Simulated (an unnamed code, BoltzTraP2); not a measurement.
# HfO2 (invented, started as CdI2): band edges, effective masses and transport

Wanted: the gap, valleys, effective masses and constant-relaxation-time transport of HfO2 (invented, started as CdI2).

Program: the unnamed code. Level of theory: DFT PBEsol, scalar-relativistic, plane waves, PAW. Results are calculated unless marked as measured.

## (1) Starting point

Symmetry: P-3m1, No. 164, trigonal system. Conventional cell: a = 2.984 Å, b = 2.984 Å, c = 5.336 Å, α = 90.00°, β = 90.00°, γ = 120.00°. Nearest to Hf lie 6 O at 2.11 Å. Nearest to O lie 3 Hf at 2.11 Å. Farther neighbours and most contacts between anions are not listed.

Structure file:

```cif
data_structure
_symmetry_space_group_name_H-M 'P-3m1'
_symmetry_Int_Tables_number 164
_cell_length_a 2.9840
_cell_length_b 2.9840
_cell_length_c 5.3364
_cell_angle_alpha 90.000
_cell_angle_beta 90.000
_cell_angle_gamma 120.000
_cell_volume 41.15
loop_
_atom_site_label
_atom_site_type_symbol
_atom_site_symmetry_multiplicity
_atom_site_Wyckoff_symbol
_atom_site_fract_x
_atom_site_fract_y
_atom_site_fract_z
_atom_site_occupancy
Hf1 Hf 1 a 0.00000 0.00000 0.00000 1
O1 O 2 d 0.33333 0.66667 0.22828 1
```

## (2) A first look on a coarse mesh

A cheap first run: it tells metal from semiconductor and sets the mesh and the occupations of what follows.

input.yaml reads:

```yaml
crystal:
  lattice:
    - [2.983991, 0.0, 0.0]
    - [-1.491995, 2.584212, 0.0]
    - [0.0, 0.0, 5.33642]
  atoms:
    - { symbol: Hf, position: [0.0, 0.0, 0.0] }
    - { symbol: O, position: [0.333333, 0.666667, 0.228282] }
    - { symbol: O, position: [0.666667, 0.333333, 0.771718] }
kpoints:
  mp_grid: { grid: [9, 9, 4] }
hamiltonian:
  xc: pbesol
scf:
  occupations: { method: gaussian, width: 0.1 }
output:
  forces: true
  stress: true
  eigenvalues: true
```

Started as:

```console
$ dft run input.yaml --threads 2 --pin off --max-ram 5120MiB --backend cpu --events-out ev --progress --plain --runs-dir out
```

Numbers of over 12 decimals in the logs are rounded to 6 here.

The program printed:

```text
Warning: the atoms were moved onto the symmetric positions of the space group found under crystal.symmetry.tolerance 1.0e-5 (fractional; no operation is sought that the atoms, as they stand in a round, miss by more than twice it, and no atom is moved by as much as it), and the run uses the moved positions. Before a round's move an operation carried an atom to 2.98e-6 Å from where it should land, the largest such dist [...]
Engine: dft, aarch64-unknown-linux-gnu
Pseudopotentials: kind: paw
Pseudopotential: Hf, paw, valence charge 26, recommended cutoff 420 eV (normal), Hf.paw
Pseudopotential: O, paw, valence charge 6, recommended cutoff 420 eV (normal), O.paw
Functional definition: PBEsol
  exchange = pbesol_x
  correlation = pbesol_c
Crystal: 3 atoms, lattice volume = 41.151 Å³
Basis set: ecut = 420 eV, 785 PW (Γ), exchange–correlation on 40×40×72 points (8 copies of the dense FFT grid, shifted against one another)
Bands: 23, of which v1, the nominal top of the filled ones, is band 19 counted from 1 (18 counted from 0)
Symmetry: 12 space group operations
Space group: P-3m1 (ITA 164), of the structure as read, at distance tolerance 3.5e-5 Å
k-points: 43 of 324
Non-local potential: Hf, projectors of the file, l = 0: 3, l = 1: 2, l = 2: 2, l = 3: 3
Non-local potential: O, projectors of the file, l = 0: 2, l = 1: 2, l = 2: 1
PAW form: soft (Blöchl's): semilocal exchange-correlation on the pseudo side does not see the compensation charge
PAW frozen core: Hf, regenerated for the run's functional, and the local potential with it (the file was generated under x = pbe(κ = 0.804, μ = 0.219515), c = pbe(β = 0.066725))
PAW frozen core: O, regenerated for the run's functional, and the local potential with it (the file was generated under x = pbe(κ = 0.804, μ = 0.219515), c = pbe(β = 0.066725))
PAW one-centre angular grid: Hf, 590 points (default); XC on 64 Gauss nodes
PAW one-centre angular grid: O, 110 points (default); XC on 64 Gauss nodes
Initial density: superposition of atomic densities (neutral atoms: chi_scale 0, normalization atom), corrected by the library's trained network
Initial wavefunctions: pseudopotential atomic-orbital guess
Functional: x = pbesol(κ = 0.804, μ = 0.123457), c = pbesol(β = 0.046)
SCF iter   1: F=—  HF=-16723.409937 eV  |F-HF|=—  |Δ(HF+E_count)|=         —  Δρ=2.07e-2  dr2=1.71e-1  ethr=1.77e-3  ⟨swp⟩=6.0  Hψ=4056  notcnv=0
preconditioner: auto → none  [insulator: Δε(μ)=2.904 eV  Ē_g=17.721 eV  σ=0.100 eV  W_gap=1.00  n_scr=10 (ndim 8)  ℏωp=34.7 eV  f_vac=0.227  D(μ)=0.00/eV (n_scr^D=0)  ε∞_Penn≈4.8]
SCF iter   2: F=—  HF=-16723.415758 eV  |F-HF|=—  |Δ(HF+E_count)|=   5.82e-3  Δρ=2.01e-2  dr2=1.93e-1  ethr=4.50e-4  ⟨swp⟩=2.0  Hψ=2149  notcnv=0
SCF iter   3: F=—  HF=-16723.373184 eV  |F-HF|=—  |Δ(HF+E_count)|=   4.26e-2  Δρ=1.52e-3  dr2=6.04e-4  ethr=4.50e-4  ⟨swp⟩=2.0  Hψ=1533  notcnv=0
SCF iter   4: F=—  HF=-16723.373343 eV  |F-HF|=—  |Δ(HF+E_count)|=   1.58e-4  Δρ=5.93e-4  dr2=5.69e-5  ethr=1.59e-6  ⟨swp⟩=2.0  Hψ=1807  notcnv=0
SCF iter   5: F=—  HF=-16723.373353 eV  |F-HF|=—  |Δ(HF+E_count)|=   1.00e-5  Δρ=1.74e-4  dr2=4.58e-6  ethr=1.50e-7  ⟨swp⟩=2.1  Hψ=1286  notcnv=0
SCF iter   6: F=—  HF=-16723.373360 eV  |F-HF|=—  |Δ(HF+E_count)|=   7.06e-6  Δρ=2.11e-5  dr2=1.28e-7  ethr=1.21e-8  ⟨swp⟩=2.0  Hψ=1732  notcnv=0
SCF iter   7: F=-16723.373360 eV  HF=-16723.373360 eV  |F-HF|=7.66e-9  |Δ(HF+E_count)|=   4.27e-8  Δρ=8.17e-6  dr2=1.47e-8  ethr=2.63e-10  ⟨swp⟩=6.6  Hψ=4931  notcnv=0
SCF 1 converged in 7 iterations: F = -16723.373360 eV  dr2 = 1.47e-8
  greatest PAW one-centre occupation: 0.999 electrons in one spin orbital (limit 2), on the Hf atom at site 0 (counted from 0), in its partial waves of l = 3
SCF converged after 7 iterations
Free energy (F): -16723.373360 eV
Harris-Foulkes:  -16723.373360 eV  (|F-HF|=7.66e-9)
Internal energy: -16723.373360 eV  (E = F + TS)
E sigma→0 (E₀):  -16723.373360 eV
Fermi energy:    11.214126 eV
--- Per-component energies (eV) ---
  E_band       = -147.733658
  E_kinetic    = 773.269016
  E_local      = -8363.351207  (includes V_loc(G=0)·N_el)
  E_nonlocal   = -1140.285576
  E_hartree    = 3844.630106
  E_xc         = -444.040992
  E_vxc        = -453.708877  (∫ρ·V_xc dr)
  E_paw        = -7112.497777  (= ΣΔE_a)
  E_vpaw       = 1347.088078  (= ΣTr[D̂ρ^β])
  E_aug_tail   = 0.004815  (compensation charges beyond the density's cutoff)
  E_ewald      = -4282.423412
  E_core_change = 1.321667  (= ΣΔE_core)
  E_smearing   = -0.000000  (= −TS)
  E_closure    = 0.000000  (closes the sum)
  Σ components = -16723.373360   (vs F -16723.373360, Δ=0.00e0)
--- Forces (eV/Å), atoms counted from 1 ---
  atom   1  Hf     0.00000000     0.00000000     0.00000000
  atom   2  O      0.00000000    -0.00000000    -2.73584445
  atom   3  O     -0.00000000     0.00000000     2.73584445
  max |Σ_I F_I| component: 8.88e-16 eV/Å
--- Stress (GPa, compression-positive) ---
       22.353605       0.000000       0.000000
        0.000000      22.353605      -0.000000
        0.000000      -0.000000     -25.684458
  P = ⅓ Tr σ = 6.3409 GPa (63.409 kbar)
--- Band table (eV; the first three rows and the last of 43) ---
  k-point 0: bands = [... 15 lower, 7.0153, 9.3459, 9.6595, 9.6595, 14.7248, 14.7248, 14.8526, 16.2886]
  k-point 1: bands = [... 15 lower, 7.0220, 8.8953, 9.6440, 9.6440, 14.7182, 14.7182, 15.1552, 16.5985]
  k-point 2: bands = [... 15 lower, 7.0293, 8.4241, 9.6297, 9.6297, 14.7116, 14.7116, 15.3455, 17.1781]
  k-point 42: bands = [... 15 lower, 7.0608, 8.1204, 8.1204, 8.7056, 15.4000, 15.4000, 16.1716, 20.6409]
```

Elapsed: 1.3 s, on 2 threads of Arm Neoverse V1, shared host; peak memory 0.32 GiB.

In the SCF lines HF is the Harris–Foulkes energy and dr2 the Hartree energy of the density residual, in eV; the loop may stop once dr2 is under the threshold and the program's other checks hold. Hψ counts applications of the Hamiltonian.

A gap read on the k-mesh alone can miss the band edges.

Numbers from this step:

```
free energy                         : -16723.3734 eV
pressure                            : 6.341 GPa
energy per atom                     : -5574.4578 eV
volume per atom                     : 13.72 Å³
VBM k                               : 0, 0, 0
CBM k                               : 0, 0.4444, -0.5
gap on the ground-state mesh        : 3.113 eV
direct gap on the ground-state mesh : 3.543 eV
```

Force by atom:

```
atom  x (eV/Å)  y (eV/Å)  z (eV/Å)  size
 Hf1      0.00      0.00      0.00  0.00
  O2      0.00      0.00     -2.74  2.74
  O3      0.00      0.00      2.74  2.74
```

The cell starts compressed (6.3 GPa), and the mesh shows a gap of 3.11 eV.

## (3) Rough relaxation

The start is far from rest, so a rough relaxation on the coarse mesh comes first.

input.yaml, as its differences from that of step 2:

```diff
@@ -19 +19,6 @@
   eigenvalues: true
+relax:
+  adjacent_minimum: "off"
+  f_tol: 0.05
+  max_steps: 80
+  cell: { stress_tol: 0.5 }
```

The program printed:

```text
[...]
Crystal: 3 atoms, lattice volume = 41.151 Å³
Basis set: ecut = 420 eV, 785 PW (Γ), exchange–correlation on 40×40×72 points (8 copies of the dense FFT grid, shifted against one another)
Bands: 23, of which v1, the nominal top of the filled ones, is band 19 counted from 1 (18 counted from 0)
Symmetry: 12 space group operations
[...]
k-points: 43 of 324
[...]
SCF iter   1: F=—  HF=-16723.409937 eV  |F-HF|=—  |Δ(HF+E_count)|=         —  Δρ=2.07e-2  dr2=1.71e-1  ethr=1.77e-3  ⟨swp⟩=6.0  Hψ=4056  notcnv=0
[...]
SCF iter   7: F=-16723.373360 eV  HF=-16723.373360 eV  |F-HF|=7.65e-9  |Δ(HF+E_count)|=   4.27e-8  Δρ=8.17e-6  dr2=1.47e-8  ethr=2.63e-10  ⟨swp⟩=6.6  Hψ=4923  notcnv=0
SCF 1 converged in 7 iterations: F = -16723.373360 eV  dr2 = 1.47e-8
[...]
relax step   1: F+E_penalty+E_count = -16723.37336000 eV  Δ(F+E_penalty+E_count) = +0.000e0 eV  max|allowed force component| = 2.736e0 eV/Å  Δτ_max = 0.0000 Å  P = +6.341 GPa  Ω = 41.151 Å³  (7 SCF iters, dr2 threshold 1.00e-7 eV, accepted)
Crystal: 3 atoms, lattice volume = 44.105 Å³
Basis set: ecut = 420 eV, 881 PW (Γ), exchange–correlation on 40×40×72 points (8 copies of the dense FFT grid, shifted against one another)
[...]
iter 1 solved again at ethr=7.81e-4 eV; its pass at ethr=3.10e-3 eV (dr2=2.97e-1 eV) is discarded
[...]
SCF iter   8: F=-16724.310299 eV  HF=-16724.310299 eV  |F-HF|=3.07e-7  |Δ(HF+E_count)|=   2.73e-6  Δρ=1.66e-5  dr2=1.06e-7  ethr=7.89e-10  ⟨swp⟩=7.6  Hψ=5333  notcnv=0
SCF 2 converged in 8 iterations: F = -16724.310299 eV  dr2 = 1.06e-7
relax step   2: F+E_penalty+E_count = -16724.31029929 eV  Δ(F+E_penalty+E_count) = -9.369e-1 eV  max|allowed force component| = 8.109e-1 eV/Å  Δτ_max = 0.1399 Å  P = +2.495 GPa  Ω = 44.105 Å³  energy of the carried Pulay correction = -1.284e-2 eV  (8 SCF iters, dr2 threshold 3.00e-7 eV, accepted)
Crystal: 3 atoms, lattice volume = 46.218 Å³
Basis set: ecut = 420 eV, 917 PW (Γ), exchange–correlation on 40×40×72 points (8 copies of the dense FFT grid, shifted against one another)
[...]
SCF iter   8: F=-16724.406179 eV  HF=-16724.406179 eV  |F-HF|=3.17e-8  |Δ(HF+E_count)|=   6.96e-7  Δρ=8.50e-6  dr2=2.04e-8  ethr=7.89e-10  ⟨swp⟩=7.1  Hψ=5037  notcnv=0
SCF 3 converged in 8 iterations: F = -16724.406179 eV  dr2 = 2.04e-8
relax step   3: F+E_penalty+E_count = -16724.40617906 eV  Δ(F+E_penalty+E_count) = -9.588e-2 eV  max|allowed force component| = 1.481e-1 eV/Å  Δτ_max = 0.0737 Å  P = -0.332 GPa  Ω = 46.218 Å³  energy of the carried Pulay correction = -2.150e-2 eV  (8 SCF iters, dr2 threshold 3.00e-7 eV, accepted)
[...]
relax step   4: F+E_penalty+E_count = -16724.40959200 eV  Δ(F+E_penalty+E_count) = -3.413e-3 eV  max|allowed force component| = 1.170e-2 eV/Å  Δτ_max = 0.0030 Å  P = -0.090 GPa  Ω = 46.040 Å³  energy of the carried Pulay correction = -2.078e-2 eV  (6 SCF iters, dr2 threshold 3.00e-7 eV, accepted)
[...]
relax step   5: F+E_penalty+E_count = -16724.45978597 eV  Δ(F+E_penalty+E_count) = -5.019e-2 eV  max|allowed force component| = 1.471e-3 eV/Å  Δτ_max = 0.0000 Å  P = +1.390 GPa  Ω = 46.040 Å³  stress off target by 2.06e0 GPa  SCF on the basis re-selected at this cell (its energy is not comparable with the rows above)  (6 SCF iters)
[...]
relax step   6: F+E_penalty+E_count = -16724.46115604 eV  Δ(F+E_penalty+E_count) = -1.370e-3 eV  max|allowed force component| = 2.792e-2 eV/Å  Δτ_max = 0.0037 Å  P = -0.249 GPa  Ω = 46.393 Å³  energy of the carried Pulay correction = -1.451e-3 eV  (6 SCF iters, dr2 threshold 3.00e-7 eV, accepted)
[...]
SCF iter   5: F=-16724.462748 eV  HF=-16724.462748 eV  |F-HF|=5.35e-10  |Δ(HF+E_count)|=   7.10e-9  Δρ=1.60e-6  dr2=1.34e-9  ethr=7.89e-12  ⟨swp⟩=5.9  Hψ=4401  notcnv=0
SCF 7 converged in 5 iterations: F = -16724.462748 eV  dr2 = 1.34e-9
relax step   7: F+E_penalty+E_count = -16724.46274779 eV  Δ(F+E_penalty+E_count) = -1.592e-3 eV  max|allowed force component| = 2.761e-2 eV/Å  Δτ_max = 0.0000 Å  P = -0.231 GPa  Ω = 46.393 Å³  stress off target by 2.76e-1 GPa  SCF on the basis re-selected at this cell (its energy is not comparable with the rows above)  (5 SCF iters)
[...]
SCF converged after 5 iterations
Free energy (F): -16724.462748 eV
[...]
Internal energy: -16724.462748 eV  (E = F + TS)
E sigma→0 (E₀):  -16724.462748 eV
Fermi energy:    10.478513 eV
[...]
--- Forces (eV/Å), atoms counted from 1 ---
  atom   1  Hf    -0.00000000     0.00000000     0.00000000
  atom   2  O      0.00000000    -0.00000000    -0.02760641
  atom   3  O     -0.00000000     0.00000000     0.02760641
  max |Σ_I F_I| component: 4.63e-18 eV/Å
--- Stress (GPa, compression-positive) ---
       -0.275932       0.000000      -0.000000
        0.000000      -0.275932       0.000000
       -0.000000       0.000000      -0.141010
  P = ⅓ Tr σ = -0.2310 GPa (-2.310 kbar)
--- Band table (eV; the first three rows and the last of 43) ---
  k-point 0: bands = [... 15 lower, 4.5111, 7.7940, 7.8856, 7.8856, 13.2467, 13.2467, 13.3494, 15.9081]
  k-point 1: bands = [... 15 lower, 4.7057, 7.4606, 7.8761, 7.8761, 13.2329, 13.2329, 13.7363, 15.9943]
  k-point 2: bands = [... 15 lower, 4.9468, 7.0948, 7.8669, 7.8669, 13.2192, 13.2192, 14.1840, 16.1931]
  k-point 42: bands = [... 15 lower, 5.1560, 6.9870, 6.9870, 7.3538, 13.3801, 14.5860, 14.5860, 18.4608]
--- Relaxed structure (5 steps of the walk, 5 accepted, 2 SCFs on fresh bases) ---
  F+E_penalty+E_count = -16724.46274779 eV   max|allowed force component| = 2.761e-2 eV/Å   (the final SCF, on the basis selected at the relaxed cell)
  cell:  # Å, volume = 46.3929 Å³
    - [3.220267, -3.1153280355984107e-7, -4.514728171338678e-18]
    - [-1.610133, 2.788833, 4.5147281713387056e-18]
    - [-8.073913229682367e-18, 4.6614770180119546e-18, 5.165797]
  atoms:
    - { symbol: Hf, position: [0, 0, 0] }
    - { symbol: O, position: [0.333333, 0.666667, 0.186995] }
    - { symbol: O, position: [0.666667, 0.333333, 0.813005] }
```

Run time: 10 s. Hardware: 2 threads; peak memory 0.35 GiB.

Step by step:

```
step  energy less that of the first step (eV)  largest force component (eV/Å)  pressure (GPa)  volume (Å³)
   1                                   0.0000                          2.7358            6.34        41.15
   2                                  -0.9369                          0.8109            2.50        44.11
   3                                  -1.0328                          0.1481           -0.33        46.22
   4                                  -1.0362                          0.0117           -0.09        46.04
  5*                                  -1.0864                          0.0015            1.39        46.04
   6                                  -1.0878                          0.0279           -0.25        46.39
  7*                                  -1.0894                          0.0276           -0.23        46.39
```

Relaxation steps marked * repeat the geometry before them on a plane-wave basis chosen anew for their cell, so energy and pressure can jump there.

Forces are held to the 12 operations that the run works with; a distortion that breaks them can't arise in this run.

```
conventional cell, symmetrised  before  after   change
                         a (Å)   2.984  3.220   +7.9 %
                         b (Å)   2.984  3.220   +7.9 %
                         c (Å)   5.336  5.166   -3.2 %
              volume (Å³/atom)   13.72  15.46  +12.7 %
```

The atoms that moved most (Å, as changes of fractional coordinates times the final cell):

```
atom     dx     dy      dz  length
  O3  0.000  0.000   0.213   0.213
  O2  0.000  0.000  -0.213   0.213
```

Final coordinates:

```xyz
3
Lattice="3.2203 0.0000 0.0000 -1.6101 2.7888 0.0000 0.0000 0.0000 5.1658" Properties=species:S:1:pos:R:3 pbc="T T T"
Hf    0.0000    0.0000    0.0000
O     0.0000    1.8592    0.9660
O     1.6101    0.9296    4.1998
```

This step gave:

```
free energy                         : -16724.4627 eV
pressure                            : -0.2310 GPa
energy per atom                     : -5574.8209 eV
volume per atom                     : 15.46 Å³
VBM k                               : 0.1111, 0.1111, 0
CBM k                               : 0, 0.4444, 0
gap on the ground-state mesh        : 4.770 eV
direct gap on the ground-state mesh : 5.019 eV
```

The relaxation ends with a largest force component of 0.028 eV/Å and a pressure of -0.23 GPa.

## (4) Relaxing the structure

Band edges move by tens of meV for each per cent of volume, so cell and ions are relaxed before anything is read from the bands.

input.yaml reads:

```yaml
crystal:
  lattice:
    - [3.2202672427, -3.115e-07, 0.0]
    - [-1.6101333515, 2.7888333949, 0.0]
    - [0.0, 0.0, 5.1657965076]
  atoms:
    - { symbol: Hf, position: [0.0, 0.0, 0.0] }
    - { symbol: O, position: [0.3333333333, 0.6666666667, 0.186995468] }
    - { symbol: O, position: [0.6666666667, 0.3333333333, 0.813004532] }
kpoints:
  mp_grid: { grid: [9, 9, 6] }
hamiltonian:
  xc: pbesol
scf:
  occupations: { method: gaussian, width: 0.02 }
output:
  forces: true
  stress: true
  eigenvalues: true
relax:
  adjacent_minimum: "off"
  f_tol: 0.005
  max_steps: 80
  cell: { stress_tol: 0.05 }
```

The program printed:

```text
[...]
Crystal: 3 atoms, lattice volume = 46.393 Å³
Basis set: ecut = 420 eV, 941 PW (Γ), exchange–correlation on 48×48×72 points (8 copies of the dense FFT grid, shifted against one another)
Bands: 23, of which v1, the nominal top of the filled ones, is band 19 counted from 1 (18 counted from 0)
Symmetry: 12 space group operations
[...]
k-points: 62 of 486
[...]
--- Relaxed structure (3 steps of the walk, 3 accepted, 1 SCFs on fresh bases) ---
[...]
cell:  # Å, volume = 46.4283 Å³
    - [3.219030, -3.1142823562879177e-7, 0]
    - [-1.609515, 2.787762, 0]
    - [0, 0, 5.173717]
  atoms:
    - { symbol: Hf, position: [0, 0, 0] }
    - { symbol: O, position: [0.333333, 0.666667, 0.186518] }
    - { symbol: O, position: [0.666667, 0.333333, 0.813482] }
[key lines of the parts left out:]
SCF converged after 6 iterations
Free energy (F): -16724.462695 eV
Fermi energy:    10.470068 eV
P = ⅓ Tr σ = 0.0289 GPa (0.289 kbar)
```

Run time: 8 s. Hardware: 2 threads; peak memory 0.37 GiB; 15 s of CPU time.

Step by step:

```
step  energy less that of the first step (eV)  largest force component (eV/Å)  pressure (GPa)  volume (Å³)
   1                                   0.0000                          0.0278           -0.23        46.39
   2                                   0.0000                          0.0059            0.04        46.41
   3                                   0.0001                          0.0004            0.02        46.43
  4*                                   0.0000                          0.0004            0.03        46.43
```

Relaxation steps marked * repeat the geometry before them on a plane-wave basis chosen anew for their cell, so energy and pressure can jump there.

Forces are held to the 12 operations that the run works with; a distortion that breaks them can't arise in this run.

```
conventional cell, symmetrised  before  after  change
                         a (Å)   3.220  3.219  -0.0 %
                         b (Å)   3.220  3.219  -0.0 %
                         c (Å)   5.166  5.174  +0.2 %
              volume (Å³/atom)   15.46  15.48  +0.1 %
```

The relaxed structure:

```cif
data_structure
_symmetry_space_group_name_H-M 'P 1'
_symmetry_Int_Tables_number 1
_cell_length_a 3.2190
_cell_length_b 3.2190
_cell_length_c 5.1737
_cell_angle_alpha 90.000
_cell_angle_beta 90.000
_cell_angle_gamma 120.000
_cell_volume 46.43
loop_
_atom_site_label
_atom_site_type_symbol
_atom_site_fract_x
_atom_site_fract_y
_atom_site_fract_z
_atom_site_occupancy
Hf1 Hf 0.00000 0.00000 0.00000 1
O2 O 0.33333 0.66667 0.18652 1
O3 O 0.66667 0.33333 0.81348 1
```

This step gave:

```yaml
pressure: 0.02891 GPa
volume_per_atom: 15.48 Å³
vbm_k: 0.1111, 0.2222, 0.1667
gap_on_the_ground_state_mesh: 4.776 eV
direct_gap_on_the_ground_state_mesh: 5.021 eV
```

[end of part 1 of 4]

[Launcher and loader lines and one remark on files are left out of these logs.]

[Logs are printed without paths, hosts, clocks, repeated set-up lines and the standing remarks that a program may print on its own settings, such as how far it seeks lower states.]

[Hosts, paths, dates, database ids (printed as entryN), source tags and the programs' standing remarks are cut or masked in the printed files.]
